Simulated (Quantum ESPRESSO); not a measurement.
# 1T-SnS2, 1 layer: a series in biaxial strain, part 2 of 6

What law, if any, do the results for 1T-SnS2, 1 layer follow against biaxial strain?

Quantum ESPRESSO 7.5; plane-wave DFT, PBE, GBRV ultrasoft pseudopotentials.

So far. Step 2 (Relaxing cell and ions of the reference):  The last row is no step: it is a fresh SCF in the final cell with a new plane-wave basis, +5 meV from the row before.

## 3. Relaxation with pw.x, -4 %

m0.relax.in reads:

```
&control
  prefix = 'm0.relax'
  outdir = './out'
  pseudo_dir = './pseudo'
  nstep = 40
  forc_conv_thr = 0.0003
  calculation = 'relax'
  tstress = .true.
/
&system
  ibrav = 0
  nat = 3
  ntyp = 2
  ecutwfc = 50
  ecutrho = 250
  occupations = 'smearing'
  smearing = 'fd'
  degauss = 0.002
/
&electrons
  conv_thr = 1e-09
  mixing_beta = 0.4
  electron_maxstep = 120
  mixing_mode = 'plain'
/
&ions
/
ATOMIC_SPECIES
  S   32.0600  s_pbe_v1.4.uspp.F.UPF
  Sn  118.7100  sn_pbe_v1.4.uspp.F.UPF
CELL_PARAMETERS angstrom
  3.53160185088000 0.00000000000000 0.00000000000000
  -1.76580092544000 3.05845691904000 0.00000000000000
  0.00000000000000 0.00000000000000 16.81516684300000
ATOMIC_POSITIONS crystal
  S   0.666666666700 0.333333333300 0.411618206600
  Sn  0.000000000000 0.000000000000 0.500000000000
  S   0.333333333300 0.666666666700 0.588381793400
K_POINTS automatic
  12 12 1 0 0 0
```

Command:

```sh
$ OMP_NUM_THREADS=1 mpirun -n 4 pw.x -nk 4 -in m0.relax.in > m0.relax.out
```

Log:

```text
[banner, memory and clock lines left out]
Program PWSCF v.7.5 starts
[citation notice left out]

[...]
Message from routine setup:
[...]
bravais-lattice index     =            0
     lattice parameter (alat)  =       6.6738  a.u.
     unit-cell volume          =    1225.6653 (a.u.)^3
     number of atoms/cell      =            3
     number of atomic types    =            2
     number of electrons       =        26.00
     number of Kohn-Sham states=           17
     kinetic-energy cutoff     =      50.0000  Ry
     charge density cutoff     =     250.0000  Ry
     scf convergence threshold =      1.0E-09
     mixing beta               =       0.4000
     number of iterations used =            8  plain     mixing
     energy convergence thresh.=      1.0E-04
     force convergence thresh. =      3.0E-04
     Exchange-correlation=  SLA  PW   PBX  PBC
                           (   1   4   3   4   0   0   0)
     nstep                     =           40

[...]
PseudoPot. # 1 for S  read from file:
     ./pseudo/s_pbe_v1.4.uspp.F.UPF
     Pseudo is Ultrasoft + core correction, Zval =  6.0
     Generated by new atomic code, or converted to UPF format
     Using radial grid of  907 points,  6 beta functions with:
                l(1) =   0
                l(2) =   0
                l(3) =   1
                l(4) =   1
                l(5) =   2
                l(6) =   2
     Q(r) pseudized with  8 coefficients,  rinner =    1.300   1.300   1.300
                                                       1.300   1.300

     PseudoPot. # 2 for Sn read from file:
     ./pseudo/sn_pbe_v1.4.uspp.F.UPF
     Pseudo is Ultrasoft + core correction, Zval = 14.0
     Generated by new atomic code, or converted to UPF format
     Using radial grid of  891 points,  6 beta functions with:
                l(1) =   0
                l(2) =   0
                l(3) =   1
                l(4) =   1
                l(5) =   2
                l(6) =   2
     Q(r) pseudized with  8 coefficients,  rinner =    1.350   1.350   1.350
                                                       1.350   1.350

     atomic species   valence    mass     pseudopotential
     S                 6.00    32.06000     S ( 1.00)
     Sn               14.00   118.71000     Sn( 1.00)

     12 Sym. Ops., with inversion, found

[...]
number of k points=    19  Fermi-Dirac smearing, width (Ry)=  0.0020
[...]
Dense  grid:    81843 G-vectors     FFT dimensions: (  36,  36, 160)

     Smooth grid:    58307 G-vectors     FFT dimensions: (  32,  32, 144)

     Check: negative core charge=   -0.000001

     Initial potential from superposition of free atoms

     starting charge      24.9999, renormalised to      26.0000

     negative rho (up, down):  1.225E-04 0.000E+00
     Starting wfcs are   17 randomized atomic wfcs

     per-process dynamical memory:    63.3 Mb

     Self-consistent Calculation

     iteration #  1     ecut=    50.00 Ry     beta= 0.40
     Davidson diagonalization with overlap
     ethr =  1.00E-02,  avg # of iterations =  3.2

     negative rho (up, down):  6.017E-05 0.000E+00

     total energy              =    -207.41494778 Ry
     estimated scf accuracy    <       0.50463719 Ry

     iteration #  2     ecut=    50.00 Ry     beta= 0.40
[...]
negative rho (up, down):  1.101E-04 0.000E+00

[...]
total energy              =    -207.49741623 Ry
     estimated scf accuracy    <       0.07560506 Ry

     iteration #  3     ecut=    50.00 Ry     beta= 0.40
[...]
negative rho (up, down):  1.577E-04 0.000E+00

[...]
total energy              =    -207.50932945 Ry
     estimated scf accuracy    <       0.00737489 Ry

     iteration #  4     ecut=    50.00 Ry     beta= 0.40
[...]
negative rho (up, down):  1.993E-04 0.000E+00

[...]
total energy              =    -207.51027712 Ry
     estimated scf accuracy    <       0.00174376 Ry

     iteration #  5     ecut=    50.00 Ry     beta= 0.40
[...]
negative rho (up, down):  2.126E-04 0.000E+00

[...]
total energy              =    -207.51045149 Ry
     estimated scf accuracy    <       0.00034758 Ry

     iteration #  6     ecut=    50.00 Ry     beta= 0.40
[...]
negative rho (up, down):  2.192E-04 0.000E+00

[...]
total energy              =    -207.51052516 Ry
     estimated scf accuracy    <       0.00001150 Ry

     iteration #  7     ecut=    50.00 Ry     beta= 0.40
[...]
negative rho (up, down):  2.217E-04 0.000E+00

[...]
total energy              =    -207.51053256 Ry
     estimated scf accuracy    <       0.00001780 Ry

     iteration #  8     ecut=    50.00 Ry     beta= 0.40
[...]
negative rho (up, down):  2.231E-04 0.000E+00

[...]
total energy              =    -207.51053715 Ry
     estimated scf accuracy    <       0.00000036 Ry

     iteration #  9     ecut=    50.00 Ry     beta= 0.40
[...]
negative rho (up, down):  2.239E-04 0.000E+00

[...]
total energy              =    -207.51053728 Ry
     estimated scf accuracy    <       0.00000034 Ry

     iteration # 10     ecut=    50.00 Ry     beta= 0.40
[...]
negative rho (up, down):  2.244E-04 0.000E+00

[...]
total energy              =    -207.51053723 Ry
     estimated scf accuracy    <       0.00000013 Ry

     iteration # 11     ecut=    50.00 Ry     beta= 0.40
[...]
negative rho (up, down):  2.252E-04 0.000E+00

[...]
End of self-consistent calculation

          k = 0.0000 0.0000 0.0000 (  7301 PWs)   bands (ev):

   -22.6309 -22.6309 -22.5647 -22.5299 -22.5299 -15.7936 -13.8607  -6.9688
    -2.9734  -2.1361  -2.1361  -1.7198  -1.7198   1.2501   2.4400   4.0354
     4.0354

          k = 0.0000 0.0962 0.0000 (  7333 PWs)   bands (ev):

   -22.6365 -22.6247 -22.5603 -22.5351 -22.5303 -15.7068 -13.7898  -6.9622
    -2.9497  -2.7520  -2.3788  -2.0785  -1.6650   1.5509   2.8758   3.7882
     4.2274

[...]
the Fermi energy is    -0.9318 ev

!    total energy              =    -207.51053726 Ry
     estimated scf accuracy    <          4.0E-10 Ry
     smearing contrib. (-TS)   =      -0.00000000 Ry
     internal energy E=F+TS    =    -207.51053726 Ry

     The total energy is F=E-TS. E is the sum of the following terms:
     one-electron contribution =    -735.58577465 Ry
     hartree contribution      =     375.05306968 Ry
     xc contribution           =     -60.08602334 Ry
     ewald contribution        =     213.10819105 Ry

     convergence has been achieved in  11 iterations

     negative rho (up, down):  2.252E-04 0.000E+00

     Forces acting on atoms (cartesian axes, Ry/au):

     atom    1 type  1   force =     0.00000000   -0.00000000   -0.02447985
     atom    2 type  2   force =     0.00000000    0.00000000    0.00000000
     atom    3 type  1   force =     0.00000000   -0.00000000    0.02447985

     Total force =     0.034620     Total SCF correction =     0.000035

     Computing stress (Cartesian axis) and pressure

     negative rho (up, down):  2.252E-04 0.000E+00
          total   stress  (Ry/bohr**3)                   (kbar)     P=       26.31
   0.00022404  -0.00000000   0.00000000           32.96       -0.00        0.00
   0.00000000   0.00022404   0.00000000            0.00       32.96        0.00
   0.00000000   0.00000000   0.00008853            0.00        0.00       13.02

     BFGS Geometry Optimization
     Energy error            =      1.2E-03 Ry
     Gradient error          =      2.4E-02 Ry/Bohr

     number of scf cycles    =   1
     number of bfgs steps    =   0

     energy             new  =    -207.5105372559 Ry

     new trust radius        =       0.0244798521 bohr
     new conv_thr            =       0.0000000010 Ry

ATOMIC_POSITIONS (crystal)
S                0.6666666667        0.3333333333        0.4108478200
Sn               0.0000000000        0.0000000000        0.5000000000
S                0.3333333333        0.6666666667        0.5891521800

[...]
NEW-OLD atomic charge density approx. for the potential

     Check: negative core charge=   -0.000001

     negative rho (up, down):  2.240E-04 0.000E+00

     per-process dynamical memory:    68.8 Mb

[...]
!    total energy              =    -207.51157532 Ry
[...]
Total force =     0.025355     Total SCF correction =     0.000000
[...]
number of bfgs steps    =   1
[...]
energy             new  =    -207.5115753242 Ry
[...]
new trust radius        =       0.0269278373 bohr
[...]
!    total energy              =    -207.51235029 Ry
[...]
Total force =     0.015395     Total SCF correction =     0.000004
[...]
number of bfgs steps    =   2
[...]
energy             new  =    -207.5123502938 Ry
[...]
new trust radius        =       0.0403917560 bohr
[...]
!    total energy              =    -207.51281475 Ry
[...]
Total force =     0.000960     Total SCF correction =     0.000025
[...]
number of bfgs steps    =   3
[...]
energy             new  =    -207.5128147463 Ry
[...]
new trust radius        =       0.0026876462 bohr
[...]
Self-consistent Calculation

     iteration #  1     ecut=    50.00 Ry     beta= 0.40
     Davidson diagonalization with overlap
     ethr =  1.00E-06,  avg # of iterations =  2.0

     Threshold (ethr) on eigenvalues was too large:
     Diagonalizing with lowered threshold

     Davidson diagonalization with overlap
     ethr =  4.74E-09,  avg # of iterations =  5.9

     negative rho (up, down):  2.206E-04 0.000E+00

     total energy              =    -207.51281656 Ry
     estimated scf accuracy    <       0.00000037 Ry

[...]
iteration #  6     ecut=    50.00 Ry     beta= 0.40
[...]
negative rho (up, down):  2.206E-04 0.000E+00

[...]
End of self-consistent calculation

          k = 0.0000 0.0000 0.0000 (  7301 PWs)   bands (ev):

   -22.5978 -22.5978 -22.5304 -22.4975 -22.4975 -15.5640 -13.7947  -7.1045
    -3.0676  -1.9687  -1.9687  -1.5871  -1.5871   1.1424   2.5830   4.1364
     4.1364

          k = 0.0000 0.0962 0.0000 (  7333 PWs)   bands (ev):

   -22.6024 -22.5914 -22.5262 -22.5030 -22.4983 -15.4784 -13.7253  -7.0915
    -3.0276  -2.5845  -2.1939  -1.9581  -1.5492   1.4325   3.0095   3.8373
     4.3079

[...]
the Fermi energy is    -0.8427 ev

!    total energy              =    -207.51281660 Ry
     estimated scf accuracy    <          8.4E-12 Ry
     smearing contrib. (-TS)   =      -0.00000000 Ry
     internal energy E=F+TS    =    -207.51281660 Ry

     The total energy is F=E-TS. E is the sum of the following terms:
     one-electron contribution =    -725.64766753 Ry
     hartree contribution      =     370.11371303 Ry
     xc contribution           =     -60.02777172 Ry
     ewald contribution        =     208.04890962 Ry

     convergence has been achieved in   6 iterations

     negative rho (up, down):  2.206E-04 0.000E+00

     Forces acting on atoms (cartesian axes, Ry/au):

     atom    1 type  1   force =     0.00000000    0.00000000   -0.00001269
     atom    2 type  2   force =     0.00000000    0.00000000    0.00000000
     atom    3 type  1   force =    -0.00000000   -0.00000000    0.00001269

     Total force =     0.000018     Total SCF correction =     0.000003
     SCF correction compared to forces is large: reduce conv_thr to get better values

     Computing stress (Cartesian axis) and pressure

     negative rho (up, down):  2.206E-04 0.000E+00
          total   stress  (Ry/bohr**3)                   (kbar)     P=       16.05
   0.00017579   0.00000000   0.00000000           25.86        0.00        0.00
   0.00000000   0.00017579  -0.00000000            0.00       25.86       -0.00
   0.00000000  -0.00000000  -0.00002422            0.00       -0.00       -3.56

     Energy error            =      1.9E-06 Ry
     Gradient error          =      1.3E-05 Ry/Bohr

     bfgs converged in   5 scf cycles and   4 bfgs steps
     (criteria: energy <  1.0E-04 Ry, force <  3.0E-04 Ry/Bohr)

     End of BFGS Geometry Optimization

     Final energy             =    -207.5128165997 Ry

     File ./out/m0.relax.bfgs deleted, as requested
Begin final coordinates

ATOMIC_POSITIONS (crystal)
S                0.6666666667        0.3333333333        0.4086446759
Sn              -0.0000000000        0.0000000000        0.5000000000
S                0.3333333333        0.6666666667        0.5913553241
End final coordinates

[...]
```

Wall time 78 s (4 MPI ranks of Intel Xeon at 2.70GHz, shared host); peak memory 0.64 GiB.

The steps of the relaxation:

```csv
step,energy less that of the first step (eV),largest force (eV/Å)
1,0.0000,0.6294
2,-0.0141,0.4610
3,-0.0247,0.2799
4,-0.0310,0.0175
5,-0.0310,0.0003
```

The atoms that moved most (Å):

```csv
atom,dx,dy,dz,length
S3,0.000,0.000,0.050,0.050
S1,0.000,0.000,-0.050,0.050
```

Final coordinates:

```cif
data_structure
_symmetry_space_group_name_H-M 'P 1'
_symmetry_Int_Tables_number 1
_cell_length_a 3.5316
_cell_length_b 3.5316
_cell_length_c 16.8152
_cell_angle_alpha 90.000
_cell_angle_beta 90.000
_cell_angle_gamma 120.000
_cell_volume 181.62
loop_
_atom_site_label
_atom_site_type_symbol
_atom_site_fract_x
_atom_site_fract_y
_atom_site_fract_z
_atom_site_occupancy
S1 S 0.66667 0.33333 0.40864 1
Sn2 Sn 0.00000 0.00000 0.50000 1
S3 S 0.33333 0.66667 0.59136 1
```

The relaxation lowers the energy by 10 meV an atom.

This step gave:

```
free energy  : -2823.3557 eV
Fermi energy : -0.8427 eV
```

## 4. SCF with pw.x, -4 %

The self-consistent run of this member.

m0.scf.in reads:

```
&control
  prefix = 'm0.scf'
  outdir = './out'
  pseudo_dir = './pseudo'
  calculation = 'scf'
  tprnfor = .true.
/
&system
  ibrav = 0
  nat = 3
  ntyp = 2
  ecutwfc = 40
  ecutrho = 200
  occupations = 'smearing'
  smearing = 'fd'
  degauss = 0.002
  nbnd = 17
/
&electrons
  conv_thr = 1e-09
  mixing_beta = 0.4
  electron_maxstep = 120
  mixing_mode = 'plain'
/
ATOMIC_SPECIES
  S   32.0600  s_pbe_v1.4.uspp.F.UPF
  Sn  118.7100  sn_pbe_v1.4.uspp.F.UPF
CELL_PARAMETERS angstrom
  3.53160185088000 0.00000000000000 0.00000000000000
  -1.76580092544000 3.05845691904000 0.00000000000000
  0.00000000000000 0.00000000000000 16.81516684300000
ATOMIC_POSITIONS crystal
  S   0.666666666700 0.333333333300 0.408644675900
  Sn  0.000000000000 0.000000000000 0.500000000000
  S   0.333333333300 0.666666666700 0.591355324100
K_POINTS automatic
  12 12 1 0 0 0
```

Command:

```sh
$ OMP_NUM_THREADS=1 mpirun -n 4 pw.x -nk 4 -in m0.scf.in > m0.scf.out
```

Log:

```text
[banner, memory and clock lines left out]
Program PWSCF v.7.5 starts
[citation notice left out]

[...]
Message from routine setup:
[...]
bravais-lattice index     =            0
     lattice parameter (alat)  =       6.6738  a.u.
     unit-cell volume          =    1225.6653 (a.u.)^3
     number of atoms/cell      =            3
     number of atomic types    =            2
     number of electrons       =        26.00
     number of Kohn-Sham states=           17
     kinetic-energy cutoff     =      40.0000  Ry
     charge density cutoff     =     200.0000  Ry
     scf convergence threshold =      1.0E-09
     mixing beta               =       0.4000
     number of iterations used =            8  plain     mixing
     Exchange-correlation=  SLA  PW   PBX  PBC
                           (   1   4   3   4   0   0   0)

[...]
PseudoPot. # 1 for S  read from file:
     ./pseudo/s_pbe_v1.4.uspp.F.UPF
     Pseudo is Ultrasoft + core correction, Zval =  6.0
     Generated by new atomic code, or converted to UPF format
     Using radial grid of  907 points,  6 beta functions with:
                l(1) =   0
                l(2) =   0
                l(3) =   1
                l(4) =   1
                l(5) =   2
                l(6) =   2
     Q(r) pseudized with  8 coefficients,  rinner =    1.300   1.300   1.300
                                                       1.300   1.300

     PseudoPot. # 2 for Sn read from file:
     ./pseudo/sn_pbe_v1.4.uspp.F.UPF
     Pseudo is Ultrasoft + core correction, Zval = 14.0
     Generated by new atomic code, or converted to UPF format
     Using radial grid of  891 points,  6 beta functions with:
                l(1) =   0
                l(2) =   0
                l(3) =   1
                l(4) =   1
                l(5) =   2
                l(6) =   2
     Q(r) pseudized with  8 coefficients,  rinner =    1.350   1.350   1.350
                                                       1.350   1.350

     atomic species   valence    mass     pseudopotential
     S                 6.00    32.06000     S ( 1.00)
     Sn               14.00   118.71000     Sn( 1.00)

     12 Sym. Ops., with inversion, found

[...]
number of k points=    19  Fermi-Dirac smearing, width (Ry)=  0.0020
[...]
Dense  grid:    58307 G-vectors     FFT dimensions: (  32,  32, 144)

     Smooth grid:    42013 G-vectors     FFT dimensions: (  27,  27, 128)

     Initial potential from superposition of free atoms

     starting charge      24.9999, renormalised to      26.0000

     negative rho (up, down):  1.359E-04 0.000E+00
     Starting wfcs are   17 randomized atomic wfcs

     per-process dynamical memory:    47.4 Mb

     Self-consistent Calculation

     iteration #  1     ecut=    40.00 Ry     beta= 0.40
     Davidson diagonalization with overlap
     ethr =  1.00E-02,  avg # of iterations =  3.0

     negative rho (up, down):  6.180E-06 0.000E+00

     total energy              =    -207.41465850 Ry
     estimated scf accuracy    <       0.49459721 Ry

     iteration #  2     ecut=    40.00 Ry     beta= 0.40
[...]
negative rho (up, down):  5.087E-07 0.000E+00

[...]
total energy              =    -207.49220190 Ry
     estimated scf accuracy    <       0.08260268 Ry

     iteration #  3     ecut=    40.00 Ry     beta= 0.40
[...]
negative rho (up, down):  5.715E-07 0.000E+00

[...]
total energy              =    -207.50509609 Ry
     estimated scf accuracy    <       0.00820625 Ry

     iteration #  4     ecut=    40.00 Ry     beta= 0.40
[...]
negative rho (up, down):  2.009E-05 0.000E+00

[...]
total energy              =    -207.50619234 Ry
     estimated scf accuracy    <       0.00172221 Ry

     iteration #  5     ecut=    40.00 Ry     beta= 0.40
[...]
negative rho (up, down):  2.697E-05 0.000E+00

[...]
total energy              =    -207.50637273 Ry
     estimated scf accuracy    <       0.00024615 Ry

     iteration #  6     ecut=    40.00 Ry     beta= 0.40
[...]
negative rho (up, down):  3.058E-05 0.000E+00

[...]
total energy              =    -207.50642744 Ry
     estimated scf accuracy    <       0.00001144 Ry

[...]
iteration # 11     ecut=    40.00 Ry     beta= 0.40
[...]
negative rho (up, down):  3.562E-05 0.000E+00

[...]
total energy              =    -207.50643678 Ry
     estimated scf accuracy    <          9.2E-09 Ry

     iteration # 12     ecut=    40.00 Ry     beta= 0.40
[...]
negative rho (up, down):  3.584E-05 0.000E+00

[...]
total energy              =    -207.50643678 Ry
     estimated scf accuracy    <          1.9E-09 Ry

     iteration # 13     ecut=    40.00 Ry     beta= 0.40
[...]
negative rho (up, down):  3.598E-05 0.000E+00

[...]
total energy              =    -207.50643679 Ry
     estimated scf accuracy    <          1.1E-09 Ry

     iteration # 14     ecut=    40.00 Ry     beta= 0.40
[...]
negative rho (up, down):  3.618E-05 0.000E+00

[...]
End of self-consistent calculation

          k = 0.0000 0.0000 0.0000 (  5295 PWs)   bands (ev):

   -22.5840 -22.5840 -22.5166 -22.4841 -22.4841 -15.5640 -13.7945  -7.1044
    -3.0676  -1.9689  -1.9689  -1.5865  -1.5865   1.1428   2.5829   4.1355
     4.1355

          k = 0.0000 0.0962 0.0000 (  5263 PWs)   bands (ev):

   -22.5883 -22.5775 -22.5123 -22.4893 -22.4847 -15.4784 -13.7251  -7.0915
    -3.0277  -2.5845  -2.1940  -1.9577  -1.5488   1.4329   3.0094   3.8422
     4.3070

[...]
the Fermi energy is    -0.8399 ev

!    total energy              =    -207.50643679 Ry
     estimated scf accuracy    <          1.1E-11 Ry
     smearing contrib. (-TS)   =      -0.00000000 Ry
     internal energy E=F+TS    =    -207.50643679 Ry

     The total energy is F=E-TS. E is the sum of the following terms:
     one-electron contribution =    -725.64379914 Ry
     hartree contribution      =     370.11750655 Ry
     xc contribution           =     -60.02905388 Ry
     ewald contribution        =     208.04890969 Ry

     convergence has been achieved in  14 iterations

     negative rho (up, down):  3.618E-05 0.000E+00

     Forces acting on atoms (cartesian axes, Ry/au):

     atom    1 type  1   force =     0.00000000   -0.00000000   -0.00004286
     atom    2 type  2   force =     0.00000000   -0.00000000    0.00000000
     atom    3 type  1   force =     0.00000000    0.00000000    0.00004286

     Total force =     0.000061     Total SCF correction =     0.000009
     SCF correction compared to forces is large: reduce conv_thr to get better values

[...]
```

It took 17 s on 4 MPI ranks; peak memory 0.38 GiB; 67 s of CPU time.

This step gave:

* free energy: -2823.2689 eV
* Fermi energy: -0.8399 eV
* valence top, on the run's zero: -1.549 eV
* conduction bottom, on the run's zero: -0.1421 eV
* gap by band count: 1.407 eV

(Part 2 of 6 ends here.)

[Logs are printed without paths, hosts, clocks, repeated set-up lines and the standing remarks that a program may print on its own settings, such as how far it seeks lower states.]

[Hosts, paths, dates, database ids (printed as entryN), source tags and the programs' standing remarks are cut or masked in the printed files.]

[Maps of the electrostatic potential energy from the unnamed code leave out the sawtooth potential of an applied field or a dipole correction, so their vacuum need not be flat; planar profiles and work functions include it.]
